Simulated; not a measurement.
## Band gap of H6PbCI3N (CH3NH3PbI3) from density functionals to GW

Wanted: a ladder of band gaps for H6PbCI3N (CH3NH3PbI3), from density functionals to G0W0.

Main program and level: unnamed code; density functionals, hybrids and G0W0, plane waves, PAW.

The structure was built from a prototype and need not be the compound's stable phase.

## (1) The starting structure

The cell holds 12 atoms: 1 C, 1 N, 6 H, 1 Pb and 3 I. Its edges and angles: a = 6.201 Å, b = 6.271 Å, c = 6.109 Å, α = 90.1°, β = 89.9°, γ = 89.6°.

Structure file:

```cif
data_structure
_symmetry_space_group_name_H-M 'P1'
_symmetry_Int_Tables_number 1
_cell_length_a 6.1090
_cell_length_b 6.2012
_cell_length_c 6.2710
_cell_angle_alpha 90.395
_cell_angle_beta 90.053
_cell_angle_gamma 90.060
_cell_volume 237.56
loop_
_atom_site_label
_atom_site_type_symbol
_atom_site_symmetry_multiplicity
_atom_site_Wyckoff_symbol
_atom_site_fract_x
_atom_site_fract_y
_atom_site_fract_z
_atom_site_occupancy
C1 C 1 a 0.00030 0.91121 0.04233 1
N1 N 1 a 0.99973 0.12635 0.94205 1
H1 H 1 a 0.00163 0.93240 0.21639 1
H2 H 1 a 0.13822 0.21622 0.98485 1
H3 H 1 a 0.14749 0.82341 0.99093 1
H4 H 1 a 0.99875 0.11895 0.77623 1
H5 H 1 a 0.85223 0.82335 0.99275 1
H6 H 1 a 0.86181 0.21601 0.98611 1
Pb1 Pb 1 a 0.50007 0.48848 0.51389 1
I1 I 1 a 0.00003 0.42224 0.45704 1
I2 I 1 a 0.49985 0.43835 0.01595 1
I3 I 1 a 0.50018 0.97355 0.58223 1
```

The structure was relaxed with PBEsol-D3(BJ). The runs that relaxed it are not among those shown. Spin-orbit coupling is left out unless a step names it. The default PAW set here is soft_2. Its files were made with PBE.

## (2) PBEsol on the 4×4×4 mesh

Levels along a band path and on the mesh show where this functional puts the band edges.

This step: DFT, PBEsol, plane waves, PAW.

Contents of input.yaml:

```yaml
crystal:
  lattice:
    - [6.2011612532, 0.0214916833, 0.0032272617]
    - [0.0214916833, 6.2709941061, -0.0028709233]
    - [0.0032272617, -0.0028709233, 6.1090437724]
  atoms:
    - { symbol: C, position: [0.9112110935, 0.9576718953, 0.9996988103] }
    - { symbol: "N", position: [0.126346717, 0.0579547956, 0.0002658709] }
    - { symbol: H, position: [0.9323985377, 0.783606171, 0.9983685453] }
    - { symbol: H, position: [0.2162203099, 1.015149571, 0.8617758637] }
    - { symbol: H, position: [0.823409493, 0.0090650962, 0.8525145161] }
    - { symbol: H, position: [0.118950993, 0.2237687831, 0.0012519658] }
    - { symbol: H, position: [0.8233506839, 0.0072511031, 0.1477688963] }
    - { symbol: H, position: [0.2160093061, 1.0138886177, 0.1381943464] }
    - { symbol: Pb, position: [0.4884799531, 0.4861077303, 0.4999309968] }
    - { symbol: I, position: [0.4222418864, 0.5429610874, -2.66964e-05] }
    - { symbol: I, position: [0.4383537462, -0.0159519279, 0.5001482389] }
    - { symbol: I, position: [-0.0264469183, 0.4177691413, 0.4998244199] }
kpoints:
  mp_grid: { grid: [4, 4, 4] }
  band_path:
    path:
      - [[0.0, 0.0, 0.0], [0.5, 0.0, 0.0], [0.5, 0.5, 0.0], [0.0, 0.0, 0.0], [0.5, 0.5, 0.5], [0.5, 0.0, 0.0]]
      - [[0.5, 0.5, 0.0], [0.5, 0.5, 0.5]]
    npoints: 10
hamiltonian:
  xc: pbesol
scf:
  occupations: { method: fermi_dirac, width: 0.02 }
  n_extra_bands: 8
output:
  eigenvalues: true
  write_density: true
  write_potential: true
  elf: true
  volumetric_format: npy
```

On the command line:

```console
$ dft run input.yaml --threads 3 --pin off --max-ram 92160MiB --backend cuda --events-out ev --progress --plain --runs-dir out --devices 1 --max-vram 13GiB  # rebuilt from the run's record
```

Numbers of over 12 decimals in the logs are rounded to 6 here.

Output:

```text
scf.n_extra_bands = 8 over 40 filled bands (N_el = 80.0): the run solves 48 bands
GPUs: using 1 of 1 available (devices: 1).
Engine: dft, x86_64-unknown-linux-gnu
Pseudopotentials: kind: paw
Pseudopotential: C, paw, valence charge 4, recommended cutoff 420 eV (normal), C.paw
Pseudopotential: N, paw, valence charge 5, recommended cutoff 420 eV (normal), N.paw
Pseudopotential: H, paw, valence charge 1, recommended cutoff 420 eV (normal), H.paw
Pseudopotential: Pb, paw, valence charge 14, recommended cutoff 420 eV (normal), Pb.paw
Pseudopotential: I, paw, valence charge 17, recommended cutoff 420 eV (normal), I.paw
Functional definition: PBEsol
  exchange = pbesol_x
  correlation = pbesol_c
device memory: the entry about to start is reckoned to put 4.8 GiB on a device that reports 40.1 GiB free (of which the cap on the GPU budget leaves the run 13.0 GiB)
GPU FFT provider: cuFFT
GPU libraries: cuBLAS 13.8.2, cuFFT 12.4.0, cuSOLVER 12.3.4
Crystal: 12 atoms, lattice volume = 237.562 Å³
Basis set: ecut = 420 eV, 4641 PW (Γ)
Bands: 48, of which v1, the nominal top of the filled ones, is band 40 counted from 1 (39 counted from 0)
Symmetry: 1 space group operations
Space group: P1 (ITA 1), of the structure as read, at distance tolerance 6.2e-5 Å
k-points: 36 of 64 (time reversal used)
Non-local potential: C, projectors of the file, l = 0: 2, l = 1: 2, l = 2: 1
Non-local potential: N, projectors of the file, l = 0: 2, l = 1: 2, l = 2: 1
Non-local potential: H, projectors of the file, l = 0: 2, l = 1: 1
Non-local potential: Pb, projectors of the file, l = 0: 2, l = 1: 2, l = 2: 2, l = 3: 2
Non-local potential: I, projectors of the file, l = 0: 2, l = 1: 2, l = 2: 2, l = 3: 2
PAW form: soft (Blöchl's): semilocal exchange-correlation on the pseudo side does not see the compensation charge
PAW frozen core: C, regenerated for the run's functional, and the local potential with it (the file was generated under x = pbe(κ = 0.804, μ = 0.219515), c = pbe(β = 0.066725))
PAW frozen core: N, regenerated for the run's functional, and the local potential with it (the file was generated under x = pbe(κ = 0.804, μ = 0.219515), c = pbe(β = 0.066725))
PAW frozen core: Pb, regenerated for the run's functional, and the local potential with it (the file was generated under x = pbe(κ = 0.804, μ = 0.219515), c = pbe(β = 0.066725))
PAW frozen core: I, regenerated for the run's functional, and the local potential with it (the file was generated under x = pbe(κ = 0.804, μ = 0.219515), c = pbe(β = 0.066725))
PAW one-centre angular grid: C, 110 points (default); XC on 64 Gauss nodes
PAW one-centre angular grid: N, 110 points (default); XC on 64 Gauss nodes
PAW one-centre angular grid: H, 110 points (default); XC on 64 Gauss nodes
PAW one-centre angular grid: Pb, 590 points (default); XC on 64 Gauss nodes
PAW one-centre angular grid: I, 590 points (default); XC on 64 Gauss nodes
Initial density: superposition of atomic densities (neutral atoms: chi_scale 0, normalization atom), corrected by the library's trained network
Initial wavefunctions: pseudopotential atomic-orbital guess
GPU buffer pool allocated for 91125 grid points (all kernels)
GPU transforms: local potential and band sums: pruned to the plane-wave sphere, on 45×45×45
Functional: x = pbesol(κ = 0.804, μ = 0.123457), c = pbesol(β = 0.046)
SCF iter   1: F=—  HF=-34775.615717 eV  |F-HF|=—  |Δ(HF+E_count)|=         —  Δρ=3.28e-3  dr2=2.00e-2  ethr=1.77e-3  ⟨swp⟩=10.8  Hψ=8843  notcnv=0  defer=1
preconditioner: auto → Resta (q_TF=auto, 2.276 Å⁻¹)  ε∞=2.7  [insulator: Δε(μ)=1.676 eV  Ē_g=12.653 eV  σ=0.020 eV  W_gap=1.00  n_scr=48 (ndim 8)  ℏωp=16.7 eV  f_vac=0.145  D(μ)=0.00/eV (n_scr^D=0)  ε∞_Penn≈2.7]
SCF iter   2: F=—  HF=-34775.611152 eV  |F-HF|=—  |Δ(HF+E_count)|=   4.56e-3  Δρ=1.69e-3  dr2=5.30e-3  ethr=2.50e-5  ⟨swp⟩=3.0  Hψ=3231  notcnv=0  defer=89
SCF iter   3: F=—  HF=-34775.611426 eV  |F-HF|=—  |Δ(HF+E_count)|=   2.73e-4  Δρ=5.61e-4  dr2=7.00e-4  ethr=6.62e-6  ⟨swp⟩=2.0  Hψ=3278  notcnv=0  defer=89
SCF iter   4: F=—  HF=-34775.611421 eV  |F-HF|=—  |Δ(HF+E_count)|=   5.05e-6  Δρ=1.73e-4  dr2=7.22e-5  ethr=8.74e-7  ⟨swp⟩=2.5  Hψ=3267  notcnv=0  defer=89
SCF iter   5: F=—  HF=-34775.611635 eV  |F-HF|=—  |Δ(HF+E_count)|=   2.15e-4  Δρ=7.87e-5  dr2=1.41e-5  ethr=9.02e-8  ⟨swp⟩=2.0  Hψ=3079  notcnv=0  defer=89
SCF iter   6: F=—  HF=-34775.611635 eV  |F-HF|=—  |Δ(HF+E_count)|=   4.27e-7  Δρ=2.43e-5  dr2=1.64e-6  ethr=1.76e-8  ⟨swp⟩=2.0  Hψ=3079  notcnv=0  defer=89
SCF iter   7: F=—  HF=-34775.611637 eV  |F-HF|=—  |Δ(HF+E_count)|=   2.55e-6  Δρ=5.49e-6  dr2=1.09e-7  ethr=2.04e-9  ⟨swp⟩=2.0  Hψ=2539  notcnv=0  defer=89
SCF iter   8: F=-34775.611637 eV  HF=-34775.611637 eV  |F-HF|=1.01e-8  |Δ(HF+E_count)|=   2.35e-7  Δρ=1.79e-6  dr2=1.05e-8  ethr=1.25e-10  ⟨swp⟩=11.4  Hψ=5510  notcnv=0
SCF 1 converged in 8 iterations: F = -34775.611637 eV  dr2 = 1.05e-8
[...]
device memory: the entry about to start is reckoned to put 3.7 GiB on a device that reports 41.8 GiB free (of which the cap on the GPU budget leaves the run 13.0 GiB)
NSCF: frozen V_eff on 62 k-points
SCF converged after 8 iterations
Free energy (F): -34775.611637 eV
Harris-Foulkes:  -34775.611637 eV  (|F-HF|=1.01e-8)
Internal energy: -34775.611637 eV  (E = F + TS)
E sigma→0 (E₀):  -34775.611637 eV
Fermi energy:    4.585891 eV
--- Per-component energies (eV) ---
  E_band       = -1438.277759
  E_kinetic    = 1159.566650
  E_local      = -8978.449817  (includes V_loc(G=0)·N_el)
  E_nonlocal   = 169.061540
  E_hartree    = 4272.835169
  E_xc         = -759.151003
  E_vxc        = -719.811088  (∫ρ·V_xc dr)
  E_paw        = -24685.475241  (= ΣΔE_a)
  E_vpaw       = -1614.312208  (= ΣTr[D̂ρ^β])
  E_aug_tail   = -0.007359  (compensation charges beyond the density's cutoff)
  E_ewald      = -5955.339319
  E_core_change = 1.347742  (= ΣΔE_core)
  E_smearing   = -0.000000  (= −TS)
  E_closure    = -0.000000  (closes the sum)
  Σ components = -34775.611637   (vs F -34775.611637, Δ=0.00e0)
--- Band table (eV; the first three rows and the last of 36) ---
  k-point 0: bands = [... 36 lower, 2.4573, 2.5052, 2.6698, 2.7550, 7.2964, 8.1066, 8.1141, 8.5091, ... 4 higher]
  k-point 1: bands = [... 36 lower, 2.4294, 2.5236, 2.6786, 2.7911, 7.5711, 7.7988, 8.1001, 8.7387, ... 4 higher]
  k-point 2: bands = [... 36 lower, 2.4987, 2.6144, 2.6897, 3.1372, 6.3427, 8.0032, 8.6808, 8.8450, ... 4 higher]
  k-point 35: bands = [... 36 lower, 2.7827, 3.0316, 3.0539, 3.7513, 5.4207, 5.5014, 5.7796, 8.1380, ... 4 higher]
```

Run time: 8.2 s. Hardware: 1 × NVIDIA H100 80GB HBM3 (shared by 6 runs) with 3 threads of AMD EPYC 7R13 (Zen 3), shared host; peak memory 1.1 GiB; 16 s of CPU time.

This step gave:

```yaml
filled_bands: 40
gap: 1.669 eV
valence_top_at: R
conduction_bottom_at: R
least_direct_gap: 1.669 eV
```

Over mesh and path the gap is 1.669 eV, direct, at k = (0.500, 0.500, 0.500).

## (3) PBEsol+SOC on the 4×4×4 mesh

This run has two-component orbitals with spin-orbit coupling.

This step: DFT, PBEsol with spin-orbit coupling, plane waves, PAW.

input.yaml, as its differences from that of step 2:

```diff
@@ -21,6 +21,4 @@
   band_path:
-    path:
-      - [[0.0, 0.0, 0.0], [0.5, 0.0, 0.0], [0.5, 0.5, 0.0], [0.0, 0.0, 0.0], [0.5, 0.5, 0.5], [0.5, 0.0, 0.0]]
-      - [[0.5, 0.5, 0.0], [0.5, 0.5, 0.5]]
-    npoints: 10
+    path: [[0.0, 0.0, 0.0], [0.5, 0.0, 0.0], [0.5, 0.5, 0.0], [0.5, 0.5, 0.5]]
+    npoints: 1
 hamiltonian:
@@ -28,4 +26,7 @@
 scf:
-  occupations: { method: fermi_dirac, width: 0.02 }
-  n_extra_bands: 8
+  occupations: { method: fixed }
+  n_extra_bands: 16
+magnetization:
+  noncollinear: true
+  spin_orbit: true
 output:
```

Output:

```text
[...]
GPUs: using 1 of 1 available (devices: 1).
[...]
non-collinear run that drives no moment, with spin-orbit: no starting moment large enough to seed its density (crystal.atoms[].spin), no starting occupations that ask for one, no magnetisation constraint and no magnetic field, so the semilocal B_xc is pinned to zero
[...]
GPU FFT provider: cuFFT
GPU libraries: cuBLAS 13.8.2, cuFFT 12.4.0, cuSOLVER 12.3.4
Crystal: 12 atoms, lattice volume = 237.562 Å³
Basis set: ecut = 420 eV, 4641 PW (Γ)
Bands: 96, of which v1, the nominal top of the filled ones, is band 80 counted from 1 (79 counted from 0)
Symmetry: 1 space group operations + 1 with time reversal
[...]
k-points: 36 of 64 (time reversal used)
Projection manifold: j_resolved (fully-relativistic pseudo-atomic orbitals)
[...]
GPU buffer pool allocated for 91125 grid points (all kernels)
[...]
site 7: m = (+0.0000, +0.0000, +0.0000) μB, |m| = 0.0000 μB  (R = 0.43 Å)
  site 8: m = (+0.0000, +0.0000, +0.0000) μB, |m| = 0.0000 μB  (R = 1.25 Å)
  site 9: m = (+0.0000, +0.0000, +0.0000) μB, |m| = 0.0000 μB  (R = 1.14 Å)
  site 10: m = (+0.0000, +0.0000, +0.0000) μB, |m| = 0.0000 μB  (R = 1.08 Å)
  site 11: m = (+0.0000, +0.0000, +0.0000) μB, |m| = 0.0000 μB  (R = 1.25 Å)
Free energy (F): -34822.151480 eV
[...]
Internal energy: -34822.151480 eV  (E = F + TS)
E sigma→0 (E₀):  -34822.151480 eV
Fermi energy:    3.888584 eV
[...]
--- Band table (eV; the first three rows and the last of 36) ---
  k-point 0: bands = [... 76 lower, 2.8430, 2.8430, 3.0063, 3.0063, 7.2645, 7.2645, 7.6625, 7.6625, ... 12 higher]
  k-point 1: bands = [... 76 lower, 2.7672, 2.8673, 2.9505, 3.0620, 7.0333, 7.3692, 7.7584, 7.8469, ... 12 higher]
  k-point 2: bands = [... 76 lower, 2.8716, 2.8716, 3.2710, 3.2710, 6.1262, 6.1262, 8.0180, 8.0180, ... 12 higher]
  k-point 35: bands = [... 76 lower, 3.2613, 3.2613, 3.8886, 3.8886, 4.6277, 4.6277, 5.9273, 5.9273, ... 12 higher]
[key lines of the parts left out:]
SCF converged after 9 iterations
Magnetization: |M| = 0.0000 μB,  M = (+0.0000, +0.0000, +0.0000) μB
```

It took 13 s on 1 × NVIDIA H100 80GB HBM3 (shared by 6 runs) with 3 threads; peak memory 1.6 GiB.

Numbers from this step:

```yaml
gap: 0.7391 eV
valence_top_at: R
conduction_bottom_at: R
least_direct_gap: 0.7391 eV
```

Over mesh and listed points the gap is 0.739 eV, direct, at k = (0.500, 0.500, 0.500). PBEsol+SOC against PBEsol: 0.739 − 1.669 = −0.930 eV, with the same mesh, set of files (read in its fully relativistic form for the spin-orbit run) and cutoff, and both edges at the same k points. The spin-orbit run sees mesh and listed points alone, so its gap is an upper bound: the coupling can move an edge off these points, the more so as this crystal has no centre of inversion, and the change over the zone, its sign included where it is small, is not known.

## (4) HSE06 on the 2×2×2 mesh

HSE06 mixes in a quarter of exact exchange at short range.

This step: DFT, HSE06, plane waves, PAW.

input.yaml, as its differences from that of step 3:

```diff
@@ -19,3 +19,3 @@
 kpoints:
-  mp_grid: { grid: [4, 4, 4] }
+  mp_grid: { grid: [2, 2, 2] }
   band_path:
@@ -24,14 +24,7 @@
 hamiltonian:
-  xc: pbesol
+  xc: hse06
 scf:
   occupations: { method: fixed }
-  n_extra_bands: 16
-magnetization:
-  noncollinear: true
-  spin_orbit: true
+  n_extra_bands: 8
 output:
   eigenvalues: true
-  write_density: true
-  write_potential: true
-  elf: true
-  volumetric_format: npy
```

Output:

```text
[...]
GPUs: using 1 of 1 available (devices: 1).
[...]
davidson cushion auto → on  (no smearing: the cushion is to keep the highest requested band from converging to the state above it; pin scf.eigensolver.cushion to override)
[...]
GPU FFT provider: cuFFT
GPU libraries: cuBLAS 13.8.2, cuFFT 12.4.0, cuSOLVER 12.3.4
Crystal: 12 atoms, lattice volume = 237.562 Å³
Basis set: ecut = 420 eV, 4641 PW (Γ)
[...]
E sigma→0 (E₀):  -35197.417774 eV
Fermi energy:    3.468512 eV
[...]
--- Band table (eV; the first three rows and the last of 8) ---
  k-point 0: bands = [... 36 lower, 1.8851, 1.9523, 2.1165, 2.2146, 7.8450, 8.5690, 8.5740, 9.0076, ... 4 higher]
  k-point 1: bands = [... 36 lower, 1.9502, 2.0597, 2.1392, 2.7015, 6.7037, 8.4586, 9.2248, 9.3953, ... 4 higher]
  k-point 2: bands = [... 36 lower, 1.6623, 2.0251, 2.1266, 2.6820, 6.3228, 8.5555, 8.8922, 9.3977, ... 4 higher]
  k-point 7: bands = [... 36 lower, 2.2451, 2.4936, 2.5374, 3.4685, 5.7382, 5.8376, 6.1065, 8.6809, ... 4 higher]
[key lines of the parts left out:]
Free energy (F): -35197.417774 eV
```

It took 19 s on 1 × NVIDIA H100 80GB HBM3 (shared by 6 runs) with 3 threads; peak memory 1.3 GiB; 28 s of CPU time.

This step gave:

| Item | Value |
| --- | --- |
| gap | 2.270 eV |
| valence top at | R |
| conduction bottom at | R |
| least direct gap | 2.270 eV |
| exact-exchange fraction | 0.25 |

Over mesh and listed points the gap is 2.270 eV, direct, at k = (0.500, 0.500, 0.500). HSE06 against PBEsol: 2.270 − 1.669 = +0.601 eV. The runs also differ in mesh (4×4×4 and 2×2×2), so how much of this comes from the functional alone is not known.

## (5) HSE06+SOC on the 2×2×2 mesh

This step: DFT, HSE06 with spin-orbit coupling, plane waves, PAW.

input.yaml, as its differences from that of step 4:

```diff
@@ -27,3 +27,6 @@
   occupations: { method: fixed }
-  n_extra_bands: 8
+  n_extra_bands: 16
+magnetization:
+  noncollinear: true
+  spin_orbit: true
 output:
```

Output:

```text
[...]
GPUs: using 1 of 1 available (devices: 1).
[...]
GPU FFT provider: cuFFT
GPU libraries: cuBLAS 13.8.2, cuFFT 12.4.0, cuSOLVER 12.3.4
Crystal: 12 atoms, lattice volume = 237.562 Å³
Basis set: ecut = 420 eV, 4641 PW (Γ)
Bands: 96, of which v1, the nominal top of the filled ones, is band 80 counted from 1 (79 counted from 0)
Symmetry: 1 space group operations + 1 with time reversal
[...]
--- Band table (eV; the first three rows and the last of 8) ---
  k-point 0: bands = [... 76 lower, 2.3288, 2.3288, 2.4890, 2.4890, 7.8084, 7.8084, 8.1028, 8.1028, ... 12 higher]
  k-point 1: bands = [... 76 lower, 2.3459, 2.3459, 2.8451, 2.8451, 6.4477, 6.4477, 8.4690, 8.4690, ... 12 higher]
  k-point 2: bands = [... 76 lower, 2.3392, 2.3392, 2.7942, 2.7942, 6.1263, 6.1263, 8.5258, 8.5258, ... 12 higher]
  k-point 7: bands = [... 76 lower, 2.7570, 2.7570, 3.6213, 3.6213, 4.8219, 4.8219, 6.2713, 6.2713, ... 12 higher]
[key lines of the parts left out:]
Magnetization: |M| = 0.0000 μB,  M = (+0.0000, +0.0000, +0.0000) μB
Free energy (F): -35201.485285 eV
Fermi energy:    3.621337 eV
```

It took 50 s on 1 × NVIDIA H100 80GB HBM3 (shared by 6 runs) with 3 threads; peak memory 1.9 GiB.

This step gave:

```
gap                     : 1.201 eV
valence top at          : R
conduction bottom at    : R
least direct gap        : 1.201 eV
exact-exchange fraction : 0.25
```

Over mesh and listed points the gap is 1.201 eV, direct, at k = (0.500, 0.500, 0.500). HSE06+SOC against HSE06: 1.201 − 2.270 = −1.069 eV, with the same mesh, set of files (read in its fully relativistic form for the spin-orbit run) and cutoff, and both edges at the same k points. The spin-orbit run sees mesh and listed points alone, so its gap is an upper bound: the coupling can move an edge off these points, the more so as this crystal has no centre of inversion, and the change over the zone, its sign included where it is small, is not known.

[end of part 1 of 2]

[Paths, hosts, dates, memory and timing lines, banners, echoed tables and standing remarks are left out of the program output.]

[Logs are printed without paths, hosts, clocks, repeated set-up lines and the standing remarks that a program may print on its own settings, such as how far it seeks lower states.]

[Runs of the session that timed out or met a known fault of the program may be left out.]

[Cells called generated may have been cut or substituted from an entry of the Crystallography Open Database or the Materials Project.]

[Hosts, paths, dates, database ids (printed as entryN), source tags and the programs' standing remarks are cut or masked in the printed files.]

[Where an RPA ε∞ is given, it is that of the G0W0 mesh and is not shown converged in it. Names of k-points follow the symmetry that the program found, which can be lower than the space group named. Band edges on a path are those of the sampled points; other points can move an edge, and change direct to indirect where valleys lie close.]

[Hybrid gaps are those of their k-mesh and are not shown converged in it.]
